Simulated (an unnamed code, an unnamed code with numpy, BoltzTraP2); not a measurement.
# Strain and the band edges of RbLiH2 (invented, alpha-NaFeO2 type), part 2 of 2

Aim: how do the band edges of RbLiH2 (invented, alpha-NaFeO2 type) move and split under small strains? The cell was relaxed beforehand at this level; its volume lies 2.1 % under that of the starting entry.

unnamed code; DFT PBEsol, scalar-relativistic, plane waves, PAW.

So far. Step 5 (Strained cell: uniform, -0.5 %): The pressure is 0.28 GPa.

## 8. Strained cell: along z, +0.5 %

A stretch along z gives the potentials and stresses for that axis.

The cell differs from the one that the last finished run ended in (a 6.364 → 6.395 Å, b 6.364 → 6.395 Å, c 6.367 → 6.395 Å).

Contents of input.yaml:

```yaml
crystal:
  lattice:
    - [1.7514397948, 1.0111944086, 6.0669582891]
    - [-1.7514397948, 1.0111944086, 6.0669582891]
    - [0.0, -2.0223883025, 6.0669583757]
  atoms:
    - { symbol: Li, position: [1.0, 0.0, 0.0] }
    - { symbol: Rb, position: [0.5, 0.5, 0.5] }
    - { symbol: H, position: [0.2721795053, 0.2721795053, 0.2721795053] }
    - { symbol: H, position: [0.7278204947, 0.7278204947, 0.7278204947] }
kpoints:
  mp_grid: { grid: [6, 6, 6] }
hamiltonian:
  xc: pbesol
scf:
  occupations: { method: gaussian, width: 0.01 }
  n_extra_bands: 7
output:
  forces: true
  stress: true
  eigenvalues: true
  eigenstates:
    kpoints:
      - [0.0, 0.5, 0.5]
      - [0.5, 0.0, 0.5]
      - [0.5, 0.5, 0.0]
      - [0.0, 0.0, 0.0]
      - [0.0, 0.0, 0.5]
      - [0.0, 0.5, 0.0]
      - [0.5, 0.0, 0.0]
      - [0.0, 0.0, 0.5]
      - [0.0, 0.5, 0.0]
      - [0.5, 0.0, 0.0]
  write_potential: true
  volumetric_format: npy
relax:
  adjacent_minimum: "off"
  f_tol: 0.002
  max_steps: 30
```

Command:

```
> dft run input.yaml --threads 2 --pin off --max-ram 5120MiB --backend cpu --events-out ev --progress --plain --runs-dir out
```

Numbers of over 12 decimals in the logs are rounded to 6 here.

What it wrote:

```text
[...]
Crystal: 4 atoms, lattice volume = 64.469 Å³
Basis set: ecut = 420 eV, 1251 PW (Γ), FFT grids on a1−a2, a2, −a2+a3, exchange–correlation on 48×90×48 points (8 copies of the dense FFT grid, shifted against one another)
Bands: 14, of which v1, the nominal top of the filled ones, is band 7 counted from 1 (6 counted from 0)
Symmetry: 12 space group operations
[...]
--- Relaxed structure (3 steps of the walk, 2 accepted, 0 SCFs on fresh bases) ---
  F+E_penalty+E_count = -3451.71528533 eV   max|allowed force component| = 3.580e-6 eV/Å
  atoms:
    - { symbol: Li, position: [1.000000, 0.0, -5.551115123125783e-17] }
    - { symbol: Rb, position: [0.500000, 0.500000, 0.500000] }
    - { symbol: H, position: [0.272001, 0.272001, 0.272001] }
    - { symbol: H, position: [0.727999, 0.727999, 0.727999] }
[key lines of the parts left out:]
SCF converged after 5 iterations
Free energy (F): -3451.715285 eV
Fermi energy:    3.869058 eV
P = ⅓ Tr σ = -0.1102 GPa (-1.102 kbar)
```

The job ended after 1.2 s (2 threads of AMD EPYC 9R45, shared host; peak memory 0.4 GiB).

From the run's Fermi level; bands 1 to 7 are filled. Levels at the listed points:

| k1 | k2 | k3 | band 5 (eV) | band 6 (eV) | band 7 (eV) | band 8 (eV) | band 9 (eV) | band 10 (eV) |
| --- | --- | --- | --- | --- | --- | --- | --- | --- |
| 0 | 0.5 | 0.5 | -11.74 | -2.265 | -2.127 | 1.242 | 3.589 | 4.166 |
| 0.5 | 0 | 0.5 | -11.74 | -2.265 | -2.127 | 1.242 | 3.589 | 4.166 |
| 0.5 | 0.5 | 0 | -11.74 | -2.265 | -2.127 | 1.242 | 3.589 | 4.166 |
| 0 | 0 | 0 | -11.39 | -4.668 | -1.733 | 1.239 | 5.706 | 5.706 |
| 0 | 0 | 0.5 | -11.74 | -2.955 | -1.239 | 1.381 | 2.722 | 3.9 |
| 0 | 0.5 | 0 | -11.74 | -2.955 | -1.239 | 1.381 | 2.722 | 3.9 |
| 0.5 | 0 | 0 | -11.74 | -2.955 | -1.239 | 1.381 | 2.722 | 3.9 |
| 0 | 0 | 0.5 | -11.74 | -2.955 | -1.239 | 1.381 | 2.722 | 3.9 |
| 0 | 0.5 | 0 | -11.74 | -2.955 | -1.239 | 1.381 | 2.722 | 3.9 |
| 0.5 | 0 | 0 | -11.74 | -2.955 | -1.239 | 1.381 | 2.722 | 3.9 |

## 9. Strained cell: along z, -0.5 %

The opposite sign, so that central differences cancel the even orders.

The cell differs from the one that the last finished run ended in (a 6.395 → 6.338 Å, b 6.395 → 6.338 Å, c 6.395 → 6.338 Å, α 31.8 → 32.1°, β 31.8 → 32.1°, γ 31.8 → 32.1°).

Edit input.yaml of step 8 so:

```diff
@@ -2,5 +2,5 @@
   lattice:
-    - [1.7514397948, 1.0111944086, 6.0669582891]
-    - [-1.7514397948, 1.0111944086, 6.0669582891]
-    - [0.0, -2.0223883025, 6.0669583757]
+    - [1.7514397948, 1.0111944086, 6.0065905449]
+    - [-1.7514397948, 1.0111944086, 6.0065905449]
+    - [0.0, -2.0223883025, 6.0065906307]
   atoms:
```

What it wrote:

```text
[...]
Crystal: 4 atoms, lattice volume = 63.828 Å³
Basis set: ecut = 420 eV, 1245 PW (Γ), FFT grids on a1−a2, a2, −a2+a3, exchange–correlation on 48×90×48 points (8 copies of the dense FFT grid, shifted against one another)
Bands: 14, of which v1, the nominal top of the filled ones, is band 7 counted from 1 (6 counted from 0)
Symmetry: 12 space group operations
[...]
--- Relaxed structure (3 steps of the walk, 2 accepted, 0 SCFs on fresh bases) ---
  F+E_penalty+E_count = -3451.71526401 eV   max|allowed force component| = 9.023e-6 eV/Å
  atoms:
    - { symbol: Li, position: [1.000000, -5.551115123125783e-17, 0.0] }
    - { symbol: Rb, position: [0.5, 0.5, 0.5] }
    - { symbol: H, position: [0.272367, 0.272367, 0.272367] }
    - { symbol: H, position: [0.727633, 0.727633, 0.727633] }
[key lines of the parts left out:]
SCF converged after 5 iterations
Free energy (F): -3451.715264 eV
Fermi energy:    3.936873 eV
P = ⅓ Tr σ = 0.1038 GPa (1.038 kbar)
```

Elapsed: 1.1 s, on 2 threads; peak memory 0.4 GiB; 2 s of CPU time.

From the run's Fermi level; bands 1 to 7 are filled. Levels at the listed points:

```csv
k1,k2,k3,band 5 (eV),band 6 (eV),band 7 (eV),band 8 (eV),band 9 (eV),band 10 (eV)
0,0.5,0.5,-11.73,-2.286,-2.141,1.237,3.625,4.209
0.5,0,0.5,-11.73,-2.286,-2.141,1.237,3.625,4.209
0.5,0.5,0,-11.73,-2.286,-2.141,1.237,3.625,4.209
0,0,0,-11.36,-4.697,-1.683,1.271,5.715,5.715
0,0,0.5,-11.72,-2.992,-1.237,1.38,2.747,3.936
0,0.5,0,-11.72,-2.992,-1.237,1.38,2.747,3.936
0.5,0,0,-11.72,-2.992,-1.237,1.38,2.747,3.936
0,0,0.5,-11.72,-2.992,-1.237,1.38,2.747,3.936
0,0.5,0,-11.72,-2.992,-1.237,1.38,2.747,3.936
0.5,0,0,-11.72,-2.992,-1.237,1.38,2.747,3.936
```

## 10. Deformation potentials

Levels of different cells share no zero. Differences between bands need none; single edges are taken against a deep semicore band.

This step: DFT PBEsol, scalar-relativistic, plane waves, PAW (unnamed code with numpy post-processing).

This step gave:

```
modulus for uniform scaling (Voigt)     : 18.3 GPa
conduction volume potential             : 3.491 eV, from the deepest semicore band
valence volume potential                : 2.328 eV, from the deepest semicore band
longitudinal constants                  : 19.3, 19.3, 50.5 GPa, along x, y and z of the run's Cartesian frame, ions relaxed
effective acoustic potentials           : 3.46, 3.23 eV, electrons and holes, as the scattering model takes them: the volume part, with a shear part where a uniaxial potential or b and d were obtained; below cubic symmetry the r.m.s. over the strain directions that were run, each counted once
bulk modulus                            : 17.9 GPa
volume deformation potential of the gap : 1.163 eV, dE_gap/dlnV
pressure coefficient of the gap         : -68 meV/GPa
```

Central differences at +-0.005; hydro per unit volume strain; mean over a degenerate set; potential at the nuclei: smooth potential under a Gaussian of 0.2 Å, mean over atoms; neither reference gives absolute potentials. Deformation, by row:

| strain | band | point | kx (Å⁻¹) | ky (Å⁻¹) | kz (Å⁻¹) | dE/d(strain), from the electrostatic potential at the nuclei (eV) | the same from the deepest semicore band (eV) | lowest branch less the mean (eV) | highest branch less the mean (eV) |
| --- | --- | --- | --- | --- | --- | --- | --- | --- | --- |
| hydro | conduction | F | 0.897 | 0.518 | -0.347 | - | 3.491 | - | - |
| hydro | conduction | Γ | 0 | 0 | 0 | - | 2.405 | - | - |
| hydro | conduction | L | 0 | 1.036 | -0.173 | - | 3.98 | - | - |
| hydro | valence | L | 0 | 1.036 | -0.173 | - | 2.328 | - | - |
| xx | conduction | F | 0.897 | 0.518 | -0.347 | - | 5.39 | - | - |
| xx | conduction | F | 0 | -1.036 | -0.347 | - | 2.98 | - | - |
| xx | conduction | Γ | 0 | 0 | 0 | - | 4.79 | - | - |
| xx | conduction | L | 0 | 1.036 | -0.173 | - | 6.219 | - | - |
| xx | conduction | L | 0.897 | -0.518 | -0.173 | - | 5.138 | - | - |
| xx | valence | L | 0 | 1.036 | -0.173 | - | 7.732 | - | - |
| xx | valence | L | 0.897 | -0.518 | -0.173 | - | 0.944 | - | - |
| zz | conduction | F | 0.897 | 0.518 | -0.347 | - | 1.293 | - | - |
| zz | conduction | Γ | 0 | 0 | 0 | - | -2.374 | - | - |
| zz | conduction | L | 0 | 1.036 | -0.173 | - | 0.936 | - | - |
| zz | valence | L | 0 | 1.036 | -0.173 | - | 0.562 | - | - |

One per cent more volume, by uniform scaling, moves the gap of 2.48 eV by +12 meV.

## 11. Outcome

- modulus for uniform scaling (Voigt): 18.3 GPa
- conduction volume potential: 3.491 eV, from the deepest semicore band
- valence volume potential: 2.328 eV, from the deepest semicore band
- longitudinal constants: 19.3, 19.3, 50.5 GPa, along x, y and z of the run's Cartesian frame, ions relaxed
- effective acoustic potentials: 3.46, 3.23 eV, electrons and holes, as the scattering model takes them: the volume part, with a shear part where a uniaxial potential or b and d were obtained; below cubic symmetry the r.m.s. over the strain directions that were run, each counted once
- bulk modulus: 17.9 GPa
- volume deformation potential of the gap: 1.163 eV, dE_gap/dlnV
- pressure coefficient of the gap: -68 meV/GPa

The gap changes by 1.16 eV per unit of uniform volume strain, and by -68 meV per GPa of hydrostatic pressure. Uniform shrinking of the cell narrows the gap. Differences between bands need no reference. Shifts of a single edge depend on the reference, and the one used here is not absolute. Spin–orbit coupling is left out, which can shift and split bands of the heavier elements. The structure was built on a prototype and is not known to exist; its stability against other structures was not tested. A zone-centre mode is imaginary: this structure is unstable and would distort. An elastic constant combination is negative: this structure is mechanically unstable. Below cubic symmetry pressure strains the axes unequally, so the pressure coefficient is built from the potentials along the axes and differs from −a/B.

[Launcher and loader lines and one remark on files are left out of these logs.]

[Logs are printed without paths, hosts, clocks, repeated set-up lines and the standing remarks that a program may print on its own settings, such as how far it seeks lower states.]

[Hosts, paths, dates, database ids (printed as entryN), source tags and the programs' standing remarks are cut or masked in the printed files.]
